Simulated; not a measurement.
Rows from a G0W0 calculation on InS (GaSe type monolayer) (G0W0 on PBE, plane waves, PAW; PAW set soft_1; 6×6×1 mesh, 404 empty bands, screening to 55 eV, PAW set soft_1 files), in eV. Spin-orbit coupling is left out.

```
row                      k  band   start       Σx  Σc at the solution      Vxc
  A  (0.000, 0.167, 0.000)    c2  -2.452   -7.473              -3.626  -11.841
  B  (0.000, 0.167, 0.000)    c1  -3.701  -10.523              -3.107  -14.495
  C                      Γ    v1  -6.492  -15.973               1.611  -13.764
  D                      Γ    c1  -4.550   -9.881              -2.903  -13.524
  E                      Γ    c2  -3.114   -7.931              -3.487  -12.154
  F  (0.000, 0.167, 0.000)    v1  -6.407  -16.173               1.594  -13.990
```

**Question.** Work out each quasiparticle level and how far it moved.

The quasiparticle equation reads E = start + Σx + Σc(E) − Vxc.

```
row  E (eV)  shift (eV)
  A  -1.711      +0.741
  B  -2.836      +0.865
  C  -7.091      −0.599
  D  -3.810      +0.740
  E  -2.378      +0.736
  F  -6.997      −0.590
```

The gap over the computed points goes from 1.86 eV to 3.19 eV.

Limits: not at the basis limit; coarse mesh for a sheet; no spin-orbit coupling.

The run (G0W0, PBE, InS, 4 atoms, k-mesh 6×6×1, cutoff 420 eV, 404 empty bands, screening cutoff 55 eV, contour deformation) took 68 s on 8 threads of Intel Xeon Platinum 8581C at 2.10GHz (Emerald Rapids), shared host.

[Paths, hosts, dates, memory and timing lines, banners, echoed tables and standing remarks are left out of the program output.]

[Logs are printed without paths, hosts, clocks, repeated set-up lines and the standing remarks that a program may print on its own settings, such as how far it seeks lower states.]

[Runs of the session that timed out or met a known fault of the program may be left out.]

[Cells called generated may have been cut or substituted from an entry of the Crystallography Open Database or the Materials Project.]

[Hosts, paths, dates, database ids (printed as entryN), source tags and the programs' standing remarks are cut or masked in the printed files.]
